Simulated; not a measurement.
# Electron–phonon scattering in ZrZnAu in the AlB2 type

Aim: how strongly do electrons couple to phonons in ZrZnAu in the AlB2 type, and what resistivity does that give?

Calculated with an electronic-structure code; DFT LDA, scalar-relativistic, plane waves, PAW; PAW set soft_1.

The structure was built from a prototype and need not be the compound's stable phase.

**1. Starting point**

It takes space group P-6m2 (No. 187, hexagonal). The conventional cell has a = 3.934 Å, b = 3.934 Å, c = 4.130 Å, α = 90.00°, β = 90.00°, γ = 120.00°. Nearest to Zr lie 6 Au at 3.07 Å and 6 Zn at 3.07 Å. Zn has 3 Au at 2.27 Å and 6 Zr at 3.07 Å nearest. Nearest to Au lie 3 Zn at 2.27 Å and 6 Zr at 3.07 Å. Farther neighbours are not listed.

**2. Relaxation**

Lattice constant and positions set the bands and the force constants, so the cell is relaxed first.

The input, input.yaml:

```yaml
crystal:
  lattice:
    - [3.93368, 0.0, 0.0]
    - [-1.96684, 3.40667, 0.0]
    - [0.0, 0.0, 4.13037]
  atoms:
    - { symbol: Zr, position: [0.0, 0.0, 0.0] }
    - { symbol: Zn, position: [0.33333333, 0.66666667, 0.5] }
    - { symbol: Au, position: [0.66666667, 0.33333333, 0.5] }
kpoints:
  mp_grid: { grid: [9, 9, 8] }
hamiltonian:
  xc: lda
  pseudopotentials: { kind: paw, paw: { folder: soft_1 }, xc_functional: pbe }
scf:
  occupations: { method: gaussian, width: 0.1 }
output:
  forces: true
  stress: true
  eigenvalues: true
relax:
  adjacent_minimum: "off"
  f_tol: 0.005
  max_steps: 80
  cell: { stress_tol: 0.05 }
```

Launch:

```bash
$ dft run input.yaml --threads 4 --pin off --max-ram 12288MiB --backend cpu --events-out ev --progress --plain --runs-dir out
```

Numbers of over 12 decimals in the logs are rounded to 6 here.

What it wrote:

```text
Engine: dft, x86_64-unknown-linux-gnu
Pseudopotentials: kind: paw
Pseudopotential: Zr, paw, valence charge 12, recommended cutoff 420 eV (normal), soft_1/Zr.paw
Pseudopotential: Zn, paw, valence charge 12, recommended cutoff 420 eV (normal), soft_1/Zn.paw
Pseudopotential: Au, paw, valence charge 19, recommended cutoff 420 eV (normal), soft_1/Au.paw
Functional definition: SPW92
  exchange = slater_x
  correlation = pw_c
Crystal: 3 atoms, lattice volume = 55.350 Å³
Basis set: ecut = 420 eV, 1105 PW (Γ)
Bands: 26, of which v1, the nominal top of the filled ones, is band 22 counted from 1 (21 counted from 0)
Symmetry: 12 space group operations
Space group: P-6m2 (ITA 187), of the structure as read, at distance tolerance 3.8e-5 Å
k-points: 60 of 648 (time reversal used)
Non-local potential: Zr, projectors of the file, l = 0: 3, l = 1: 2, l = 2: 2, l = 3: 1
Non-local potential: Zn, projectors of the file, l = 0: 2, l = 1: 2, l = 2: 3, l = 3: 1
Non-local potential: Au, projectors of the file, l = 0: 3, l = 1: 2, l = 2: 2, l = 3: 1
PAW form: soft (Blöchl's): semilocal exchange-correlation on the pseudo side does not see the compensation charge
PAW frozen core: Zr, regenerated for the run's functional, and the local potential with it (the file was generated under x = pbe(κ = 0.804, μ = 0.219515), c = pbe(β = 0.066725))
PAW frozen core: Zn, regenerated for the run's functional, and the local potential with it (the file was generated under x = pbe(κ = 0.804, μ = 0.219515), c = pbe(β = 0.066725))
PAW frozen core: Au, regenerated for the run's functional, and the local potential with it (the file was generated under x = pbe(κ = 0.804, μ = 0.219515), c = pbe(β = 0.066725))
PAW one-centre angular grid: Zr, 590 points (default); XC on 64 Gauss nodes
PAW one-centre angular grid: Zn, 590 points (default); XC on 64 Gauss nodes
PAW one-centre angular grid: Au, 590 points (default); XC on 64 Gauss nodes
Initial density: superposition of atomic densities (chi_scale 0.1, normalization cell, long waves kept (reshape's long-wave potential 0.00 eV rms))
Initial wavefunctions: pseudopotential atomic-orbital guess
Functional: x = slater, c = lda
SCF iter   1: F=—  HF=-20201.055812 eV  |F-HF|=—  |Δ(HF+E_count)|=         —  Δρ=2.99e-1  dr2=1.01e2  ethr=3.10e-3  ⟨swp⟩=5.0  Hψ=6522  notcnv=0
preconditioner: auto → Kerker (q_TF=auto, 2.616 Å⁻¹)  [metal: Δε(μ)=0.012 eV  Ē_g=6.395 eV  σ=0.100 eV  W_gap=0.07  n_scr=20 (ndim 8)  ℏωp=25.9 eV  f_vac=0.000  D(μ)=5.50/eV (n_scr^D=70)]
SCF iter   2: F=—  HF=-20194.383848 eV  |F-HF|=—  |Δ(HF+E_count)|=    6.67e0  Δρ=1.62e-1  dr2=3.16e1  ethr=3.10e-3  ⟨swp⟩=2.9  Hψ=3665  notcnv=0  defer=4
SCF iter   3: F=—  HF=-20190.963191 eV  |F-HF|=—  |Δ(HF+E_count)|=    3.42e0  Δρ=5.43e-2  dr2=4.37e0  ethr=3.10e-3  ⟨swp⟩=2.9  Hψ=3196  notcnv=0  defer=4
SCF iter   4: F=—  HF=-20190.300341 eV  |F-HF|=—  |Δ(HF+E_count)|=   6.63e-1  Δρ=2.76e-2  dr2=7.64e-1  ethr=3.10e-3  ⟨swp⟩=2.2  Hψ=3037  notcnv=0  defer=7
SCF iter   5: F=—  HF=-20190.141580 eV  |F-HF|=—  |Δ(HF+E_count)|=   1.59e-1  Δρ=1.35e-2  dr2=5.08e-2  ethr=1.78e-3  ⟨swp⟩=2.3  Hψ=3115  notcnv=0  defer=7
SCF iter   6: F=—  HF=-20190.127085 eV  |F-HF|=—  |Δ(HF+E_count)|=   1.45e-2  Δρ=4.27e-3  dr2=2.68e-2  ethr=1.18e-4  ⟨swp⟩=2.0  Hψ=2906  notcnv=0  defer=9
SCF iter   7: F=—  HF=-20190.121177 eV  |F-HF|=—  |Δ(HF+E_count)|=   5.91e-3  Δρ=9.16e-4  dr2=5.34e-4  ethr=6.24e-5  ⟨swp⟩=1.9  Hψ=2106  notcnv=0  defer=9
SCF iter   8: F=—  HF=-20190.121089 eV  |F-HF|=—  |Δ(HF+E_count)|=   8.76e-5  Δρ=2.57e-4  dr2=2.70e-5  ethr=1.24e-6  ⟨swp⟩=2.0  Hψ=2334  notcnv=0  defer=9
SCF iter   9: F=—  HF=-20190.121085 eV  |F-HF|=—  |Δ(HF+E_count)|=   3.47e-6  Δρ=7.14e-5  dr2=5.14e-6  ethr=6.28e-8  ⟨swp⟩=2.0  Hψ=2344  notcnv=0  defer=9
SCF iter  10: F=—  HF=-20190.121084 eV  |F-HF|=—  |Δ(HF+E_count)|=   1.19e-6  Δρ=2.65e-5  dr2=5.48e-7  ethr=1.19e-8  ⟨swp⟩=2.4  Hψ=2130  notcnv=0  defer=9
SCF iter  11: F=-20190.121084 eV  HF=-20190.121084 eV  |F-HF|=3.44e-8  |Δ(HF+E_count)|=   6.70e-8  Δρ=5.84e-6  dr2=4.26e-8  ethr=2.33e-10  ⟨swp⟩=6.6  Hψ=6708  notcnv=0
SCF 1 converged in 11 iterations: F = -20190.121084 eV  dr2 = 4.26e-8
  greatest PAW one-centre occupation: 1.001 electrons in one spin orbital (limit 2), on the Au atom at site 2 (counted from 0), in its partial waves of l = 0
relax step   1: F+E_penalty+E_count = -20190.12108415 eV  Δ(F+E_penalty+E_count) = +0.000e0 eV  max|allowed force component| = 1.203e-16 eV/Å  Δτ_max = 0.0000 Å  P = +7.072 GPa  Ω = 55.350 Å³  (11 SCF iters, dr2 threshold 1.00e-7 eV, accepted)
Crystal: 3 atoms, lattice volume = 55.883 Å³
Basis set: ecut = 420 eV, 1117 PW (Γ)
Initial density: handed on by an earlier stage of this run
Initial wavefunctions: those handed on with the density
iter 1 solved again at ethr=7.45e-5 eV; its pass at ethr=3.10e-3 eV (dr2=3.20e-2 eV) is discarded
SCF iter   1: F=—  HF=-20190.601631 eV  |F-HF|=—  |Δ(HF+E_count)|=         —  Δρ=7.08e-3  dr2=3.17e-2  ethr=7.45e-5  ⟨swp⟩=1.2  Hψ=9283  notcnv=0
preconditioner: auto → Kerker (q_TF=auto, 2.612 Å⁻¹)  [metal: Δε(μ)=0.021 eV  Ē_g=11.513 eV  σ=0.100 eV  W_gap=0.12  n_scr=20 (ndim 8)  ℏωp=28.5 eV  f_vac=0.000  D(μ)=4.74/eV (n_scr^D=58)]
SCF iter   2: F=—  HF=-20190.595028 eV  |F-HF|=—  |Δ(HF+E_count)|=   6.60e-3  Δρ=4.21e-3  dr2=1.23e-2  ethr=7.38e-5  ⟨swp⟩=1.0  Hψ=1560  notcnv=0
SCF iter   3: F=—  HF=-20190.591506 eV  |F-HF|=—  |Δ(HF+E_count)|=   3.52e-3  Δρ=1.91e-3  dr2=1.22e-3  ethr=2.87e-5  ⟨swp⟩=2.0  Hψ=2336  notcnv=0
SCF iter   4: F=—  HF=-20190.591004 eV  |F-HF|=—  |Δ(HF+E_count)|=   5.01e-4  Δρ=6.01e-4  dr2=1.43e-4  ethr=2.84e-6  ⟨swp⟩=2.0  Hψ=2345  notcnv=0
SCF iter   5: F=—  HF=-20190.590934 eV  |F-HF|=—  |Δ(HF+E_count)|=   7.06e-5  Δρ=2.53e-4  dr2=2.78e-5  ethr=3.32e-7  ⟨swp⟩=2.0  Hψ=2356  notcnv=0
SCF iter   6: F=—  HF=-20190.590929 eV  |F-HF|=—  |Δ(HF+E_count)|=   4.20e-6  Δρ=7.56e-5  dr2=2.65e-6  ethr=6.47e-8  ⟨swp⟩=2.1  Hψ=2299  notcnv=0
SCF iter   7: F=-20190.590929 eV  HF=-20190.590929 eV  |F-HF|=6.89e-8  |Δ(HF+E_count)|=   5.92e-7  Δρ=2.53e-5  dr2=1.96e-7  ethr=6.98e-10  ⟨swp⟩=4.2  Hψ=7584  notcnv=0
SCF 2 converged in 7 iterations: F = -20190.590929 eV  dr2 = 1.96e-7
relax step   2: F+E_penalty+E_count = -20190.59092877 eV  Δ(F+E_penalty+E_count) = -4.698e-1 eV  max|allowed force component| = 1.079e-16 eV/Å  Δτ_max = 0.0000 Å  P = +1.061 GPa  Ω = 55.883 Å³  energy of the carried Pulay correction = -1.628e-4 eV  (7 SCF iters, dr2 threshold 3.00e-7 eV, accepted)
Crystal: 3 atoms, lattice volume = 54.851 Å³
Basis set: ecut = 420 eV, 1045 PW (Γ)
[...]
relax step   6: F+E_penalty+E_count = -20191.66564129 eV  Δ(F+E_penalty+E_count) = -1.743e-1 eV  max|allowed force component| = 3.269e-16 eV/Å  Δτ_max = 0.0000 Å  P = +1.307 GPa  Ω = 50.813 Å³  energy of the carried Pulay correction = +9.906e-4 eV  (9 SCF iters, dr2 threshold 3.00e-7 eV, accepted)
relax step   7: F+E_penalty+E_count = -20191.75019335 eV  Δ(F+E_penalty+E_count) = -8.455e-2 eV  max|allowed force component| = 1.049e-16 eV/Å  Δτ_max = 0.0000 Å  P = +2.219 GPa  Ω = 49.509 Å³  energy of the carried Pulay correction = +1.308e-3 eV  (7 SCF iters, dr2 threshold 3.00e-7 eV, accepted)
relax step   8: F+E_penalty+E_count = -20191.73416594 eV  Δ(F+E_penalty+E_count) = +1.603e-2 eV  max|allowed force component| = 4.780e-17 eV/Å  Δτ_max = 0.0000 Å  P = -4.308 GPa  Ω = 51.593 Å³  energy of the carried Pulay correction = +7.545e-4 eV  (7 SCF iters, dr2 threshold 3.00e-7 eV, rejected (line search))
relax step   9: F+E_penalty+E_count = -20191.75474080 eV  Δ(F+E_penalty+E_count) = -4.547e-3 eV  max|allowed force component| = 1.187e-16 eV/Å  Δτ_max = 0.0000 Å  P = -0.100 GPa  Ω = 50.178 Å³  energy of the carried Pulay correction = +1.127e-3 eV  (9 SCF iters, accepted)
relax step  10: F+E_penalty+E_count = -20191.75476060 eV  Δ(F+E_penalty+E_count) = -1.980e-5 eV  max|allowed force component| = 1.064e-16 eV/Å  Δτ_max = 0.0000 Å  P = +0.003 GPa  Ω = 50.150 Å³  energy of the carried Pulay correction = +1.135e-3 eV  (6 SCF iters, dr2 threshold 3.97e-8 eV, accepted)
relax step  11: F+E_penalty+E_count = -20191.76277145 eV  Δ(F+E_penalty+E_count) = -8.011e-3 eV  max|allowed force component| = 1.079e-16 eV/Å  Δτ_max = 0.0000 Å  P = +0.341 GPa  Ω = 50.150 Å³  stress off target by 5.18e-1 GPa  SCF on the basis re-selected at this cell (its energy is not comparable with the rows above)  (7 SCF iters)
relax step  12: F+E_penalty+E_count = -20191.76307492 eV  Δ(F+E_penalty+E_count) = -3.035e-4 eV  max|allowed force component| = 5.860e-17 eV/Å  Δτ_max = 0.0000 Å  P = +0.022 GPa  Ω = 50.218 Å³  energy of the carried Pulay correction = -1.837e-5 eV  (6 SCF iters, dr2 threshold 3.00e-7 eV, accepted)
iter 1 solved again at ethr=1.85e-7 eV; its pass at ethr=3.10e-3 eV (dr2=7.94e-5 eV) is discarded
SCF iter   1: F=—  HF=-20191.763091 eV  |F-HF|=—  |Δ(HF+E_count)|=         —  Δρ=6.58e-6  dr2=3.34e-9  ethr=1.85e-7  ⟨swp⟩=3.0  Hψ=10712  notcnv=0
eigensolver tolerance schedule: the retry pair's looser diagonalisation over-reported the residual by 23770.84 of it (diagonalisation noise at an unbounded share of the residual, at the tolerance the schedule requests for it); recorded, not acted on — ethr = c·dr2/N_el stays at c = 1.0e-1
preconditioner: auto → none  [metal: Δε(μ)=0.030 eV  Ē_g=11.977 eV  σ=0.100 eV  W_gap=0.17  n_scr=8 (ndim 8)  ℏωp=30.1 eV  f_vac=0.000  D(μ)=1.62/eV (n_scr^D=8)]
SCF iter   2: F=—  HF=-20191.763095 eV  |F-HF|=—  |Δ(HF+E_count)|=   4.01e-6  Δρ=3.49e-6  dr2=1.25e-9  ethr=7.77e-12  ⟨swp⟩=3.3  Hψ=3981  notcnv=0
SCF iter   3: F=—  HF=-20191.763095 eV  |F-HF|=—  |Δ(HF+E_count)|=  3.17e-10  Δρ=1.17e-6  dr2=2.45e-10  ethr=2.91e-12  ⟨swp⟩=2.0  Hψ=2352  notcnv=0
iter 4 did not close the SCF: its close was put off for the readings that it lacked (scf_convergence_deferred on its scf_iter line)
SCF iter   4: F=-20191.763095 eV  HF=-20191.763095 eV  |F-HF|=3.64e-12  |Δ(HF+E_count)|=  5.09e-11  Δρ=1.50e-7  dr2=4.61e-12  ethr=1.00e-12  ⟨swp⟩=2.0  Hψ=2083  notcnv=0
iter 5 did not close the SCF: its close was put off for the readings that it lacked (scf_convergence_deferred on its scf_iter line)
SCF iter   5: F=-20191.763095 eV  HF=-20191.763095 eV  |F-HF|=0.00e0  |Δ(HF+E_count)|=    0.00e0  Δρ=5.01e-8  dr2=4.11e-13  ethr=1.00e-12  ⟨swp⟩=1.0  Hψ=1560  notcnv=0
iter 6 did not close the SCF: its close was put off for the readings that it lacked (scf_convergence_deferred on its scf_iter line)
SCF iter   6: F=-20191.763095 eV  HF=-20191.763095 eV  |F-HF|=0.00e0  |Δ(HF+E_count)|=    0.00e0  Δρ=1.07e-8  dr2=2.73e-14  ethr=1.00e-12  ⟨swp⟩=1.0  Hψ=1560  notcnv=0
iter 7 did not close the SCF: its close was put off for the readings that it lacked (scf_convergence_deferred on its scf_iter line)
SCF iter   7: F=-20191.763095 eV  HF=-20191.763095 eV  |F-HF|=3.64e-12  |Δ(HF+E_count)|=  3.64e-12  Δρ=1.77e-9  dr2=1.21e-15  ethr=1.00e-12  ⟨swp⟩=1.0  Hψ=1560  notcnv=0
SCF iter   8: F=-20191.763095 eV  HF=-20191.763095 eV  |F-HF|=3.64e-12  |Δ(HF+E_count)|=  3.64e-12  Δρ=2.77e-10  dr2=3.70e-17  ethr=1.00e-12  ⟨swp⟩=2.4  Hψ=4480  notcnv=0
SCF 13 converged in 8 iterations: F = -20191.763095 eV  dr2 = 3.70e-17
relax step  13: F+E_penalty+E_count = -20191.76309488 eV  Δ(F+E_penalty+E_count) = -1.996e-5 eV  max|allowed force component| = 1.126e-16 eV/Å  Δτ_max = 0.0000 Å  P = +0.021 GPa  Ω = 50.218 Å³  stress off target by 4.35e-2 GPa  SCF on the basis re-selected at this cell (its energy is not comparable with the rows above)  (8 SCF iters)
basis re-selected at this cell: Δ(F+E_penalty+E_count) = -1.996e-5 eV, ΔP = -0.000 GPa vs the last step (what re-selecting the basis moved, of the pressure what is left beyond the Pulay correction that the steps carried, after the strain that the cell walked since its last selection, with what the two solves' SCF thresholds leave and, on support functions, any second-order correction that the steps lacked; it is no m [...]
SCF converged after 8 iterations
Free energy (F): -20191.763095 eV
Harris-Foulkes:  -20191.763095 eV  (|F-HF|=3.64e-12)
Internal energy: -20191.755001 eV  (E = F + TS)
E sigma→0 (E₀):  -20191.759048 eV
Entropy (-TS):   -0.008094 eV (-2.698 meV/atom)
Fermi energy:    16.835146 eV
--- Per-component energies (eV) ---
  E_band       = -243.148767
  E_kinetic    = 1046.480597
  E_local      = -4216.191275  (includes V_loc(G=0)·N_el)
  E_nonlocal   = 998.362072
  E_hartree    = 1671.683435
  E_xc         = -449.741719
  E_vxc        = -500.953426  (∫ρ·V_xc dr)
  E_paw        = -14127.076250  (= ΣΔE_a)
  E_vpaw       = -914.214848  (= ΣTr[D̂ρ^β])
  E_aug_tail   = 0.001242  (compensation charges beyond the density's cutoff)
  E_ewald      = -5117.723393
  E_core_change = 2.450290  (= ΣΔE_core)
  E_smearing   = -0.008094  (= −TS)
  E_closure    = -0.000000  (closes the sum)
  Σ components = -20191.763095   (vs F -20191.763095, Δ=0.00e0)
--- Forces (eV/Å), atoms counted from 1 ---
  atom   1  Zr     0.00000000     0.00000000     0.00000000
  atom   2  Zn    -0.00000000    -0.00000000     0.00000000
  atom   3  Au     0.00000000     0.00000000     0.00000000
  max |Σ_I F_I| component: 1.06e-16 eV/Å
--- Stress (GPa, compression-positive) ---
        0.043523      -0.000000       0.000000
       -0.000000       0.043523       0.000000
        0.000000       0.000000      -0.022987
  P = ⅓ Tr σ = 0.0214 GPa (0.214 kbar)
--- Band table (eV; the first three rows and the last of 60) ---
  k-point 0: bands = [... 18 lower, 12.6764, 15.2608, 15.2608, 15.7217, 19.1917, 20.6007, 20.6007, 22.4928]
  k-point 1: bands = [... 18 lower, 12.3583, 15.7496, 15.7496, 16.2651, 19.3363, 19.6625, 19.6625, 23.3404]
  k-point 2: bands = [... 18 lower, 11.8051, 16.8139, 16.8139, 17.2800, 18.5530, 18.5530, 19.8472, 21.1713]
  k-point 59: bands = [... 18 lower, 13.1930, 15.3223, 15.8027, 16.2513, 17.5682, 20.3949, 20.6119, 21.3521]
--- Relaxed structure (11 steps of the walk, 10 accepted, 2 SCFs on fresh bases) ---
  F+E_penalty+E_count = -20191.76309488 eV   max|allowed force component| = 1.126e-16 eV/Å   (the final SCF, on the basis selected at the relaxed cell)
  cell:  # Å, volume = 50.2184 Å³
    - [4.451959, 0, 0.0]
    - [-2.225979, 3.855509, 0.0]
    - [0.0, 0.0, 2.925701]
  atoms:
    - { symbol: Zr, position: [0, 0, 0.0] }
    - { symbol: Zn, position: [0.333333, 0.666667, 0.5] }
    - { symbol: Au, position: [0.666667, 0.333333, 0.5] }
```

Wall time 65 s (4 threads of Intel Xeon Platinum 8259CL at 2.50GHz (Skylake/Cascade Lake), shared host); peak memory 0.54 GiB.

Step by step:

```csv
step,energy less that of the first step (eV),largest force component (eV/Å),pressure (GPa),volume (Å³)
1,0.0000,0.0000,7.07,55.35
2,-0.4698,0.0000,1.06,55.88
3,-0.8220,0.0000,0.13,54.85
4,-1.1254,0.0000,0.11,53.59
5,-1.3703,0.0000,0.70,52.18
6,-1.5446,0.0000,1.31,50.81
7,-1.6291,0.0000,2.22,49.51
8,-1.6131,0.0000,-4.31,51.59
9,-1.6337,0.0000,-0.10,50.18
10,-1.6337,0.0000,0.00,50.15
11*,-1.6417,0.0000,0.34,50.15
12,-1.6420,0.0000,0.02,50.22
13*,-1.6420,0.0000,0.02,50.22
```

Relaxation steps marked * repeat the geometry before them on a plane-wave basis chosen anew for their cell, so energy and pressure can jump there. Relaxation step 8 was tried and not accepted.

The run keeps the 12 symmetry operations that it works with, so distortions that break them were not tested.

```csv
cell as run,before,after,change
a (Å),3.934,4.452,+13.2 %
b (Å),3.934,4.452,+13.2 %
c (Å),4.130,2.926,-29.2 %
volume (Å³/atom),18.45,16.74,-9.3 %
```

The relaxed structure:

```
Zr Zn Au
1.0
     4.45196    0.00000    0.00000
    -2.22598    3.85551    0.00000
     0.00000    0.00000    2.92570
Zr Zn Au
1 1 1
Direct
  0.00000 0.00000 0.00000
  0.33333 0.66667 0.50000
  0.66667 0.33333 0.50000
```

Numbers from this step:

| Quantity | Value |
| --- | --- |
| pressure | 0.02135 GPa |
| volume per atom | 16.74 Å³/atom |
| metallic on mesh | yes |
| gap on the k-mesh | 0 eV |

The largest force is now zero by symmetry and the largest stress component 0.044 GPa.

**3. Relaxing cell and atoms**

The relaxation is repeated from the new cell as a check.

input.yaml, the sections that differ from step 2:

```yaml
crystal:
  lattice:
    - [4.4519585576, 0.0, 0.0]
    - [-2.2259792788, 3.8555092075, 0.0]
    - [0.0, 0.0, 2.9257013508]
  atoms:
    - { symbol: Zr, position: [0.0, 0.0, 0.0] }
    - { symbol: Zn, position: [0.3333333333, 0.6666666667, 0.5] }
    - { symbol: Au, position: [0.6666666667, 0.3333333333, 0.5] }
kpoints:
  mp_grid: { grid: [9, 9, 10] }
# hamiltonian, scf, output, relax: as in step 2
```

What it wrote:

```text
[the first part of the log is left out]
  E_paw        = -14127.000245  (= ΣΔE_a)
  E_vpaw       = -914.116313  (= ΣTr[D̂ρ^β])
  E_aug_tail   = 0.001246  (compensation charges beyond the density's cutoff)
  E_ewald      = -5120.889409
  E_core_change = 2.450290  (= ΣΔE_core)
  E_smearing   = -0.005217  (= −TS)
  E_closure    = 0.000000  (closes the sum)
  Σ components = -20191.770196   (vs F -20191.770196, Δ=0.00e0)
[...]
--- Stress (GPa, compression-positive) ---
       -0.009160       0.000000       0.000000
        0.000000      -0.009160       0.000000
        0.000000       0.000000       0.012439
  P = ⅓ Tr σ = -0.0020 GPa (-0.020 kbar)
--- Band table (eV; the first three rows and the last of 72) ---
[...]
--- Relaxed structure (3 steps of the walk, 2 accepted, 1 SCFs on fresh bases) ---
[...]
cell:  # Å, volume = 50.1245 Å³
    - [4.448836, 0, 0.0]
    - [-2.224418, 3.852805, 0.0]
    - [0.0, 0.0, 2.924330]
  atoms:
    - { symbol: Zr, position: [0, 0, 0.0] }
    - { symbol: Zn, position: [0.333333, 0.666667, 0.500000] }
    - { symbol: Au, position: [0.666667, 0.333333, 0.500000] }
```

It took 19 s on 4 threads; peak memory 0.54 GiB.

Little changed from the start: no atom moved by 0.005 Å and no cell edge by 0.1 %.

Numbers from this step:

```
pressure        : -0.001961 GPa
volume per atom : 16.71 Å³/atom
```

The largest force is now zero by symmetry and the largest stress component 0.012 GPa.

**4. Tight relaxation**

No force is left; the cell is relaxed once more with another smearing and tight thresholds.

input.yaml, the sections that differ from step 3:

```yaml
crystal:
  lattice:
    - [4.4488360865, 0.0, 0.0]
    - [-2.2244180432, 3.8528050682, 0.0]
    - [0.0, 0.0, 2.9243295987]
  atoms:
    - { symbol: Zr, position: [0.0, 0.0, 0.0] }
    - { symbol: Zn, position: [0.3333333333, 0.6666666667, 0.5] }
    - { symbol: Au, position: [0.6666666667, 0.3333333333, 0.5] }
scf:
  occupations: { method: methfessel_paxton, width: 0.2 }
relax:
  adjacent_minimum: "off"
  f_tol: 0.001
  max_steps: 60
  cell: { stress_tol: 0.01 }
# kpoints, hamiltonian, output: as in step 3
```

What it wrote:

```text
[the first part of the log is left out]
  E_paw        = -14126.992792  (= ΣΔE_a)
  E_vpaw       = -914.104585  (= ΣTr[D̂ρ^β])
  E_aug_tail   = 0.001246  (compensation charges beyond the density's cutoff)
  E_ewald      = -5121.238849
  E_core_change = 2.450290  (= ΣΔE_core)
  E_smearing   = 0.004341  (= −TS)
  E_closure    = 0.000000  (closes the sum)
  Σ components = -20191.765910   (vs F -20191.765910, Δ=0.00e0)
[...]
--- Stress (GPa, compression-positive) ---
        0.000743      -0.000000      -0.000000
       -0.000000       0.000743       0.000000
       -0.000000       0.000000      -0.000186
  P = ⅓ Tr σ = 0.0004 GPa (0.004 kbar)
--- Band table (eV; the first three rows and the last of 72) ---
[...]
--- Relaxed structure (3 steps of the walk, 2 accepted, 1 SCFs on fresh bases) ---
[...]
cell:  # Å, volume = 50.1146 Å³
    - [4.448689, -2.8866648072143362e-11, 0.0]
    - [-2.224344, 3.852677, 0.0]
    - [0.0, 0.0, 2.923946]
  atoms:
    - { symbol: Zr, position: [0, 0, 0.0] }
    - { symbol: Zn, position: [0.333333, 0.666667, 0.500000] }
    - { symbol: Au, position: [0.666667, 0.333333, 0.500000] }
```

The job ended after 19 s (4 threads; peak memory 0.53 GiB; 71 s of CPU time).

Little changed from the start: no atom moved by 0.005 Å and no cell edge by 0.1 %.

This step gave:

```
pressure        : 4.33e-4 GPa
volume per atom : 16.70 Å³/atom
```

The largest force is now zero by symmetry and the largest stress component 7.4e-4 GPa, small enough for phonons.

[end of part 1 of 3]

[Logs are printed without paths, hosts, clocks, repeated set-up lines and the standing remarks that a program may print on its own settings, such as how far it seeks lower states.]

[Hosts, paths, dates, database ids (printed as entryN), source tags and the programs' standing remarks are cut or masked in the printed files.]
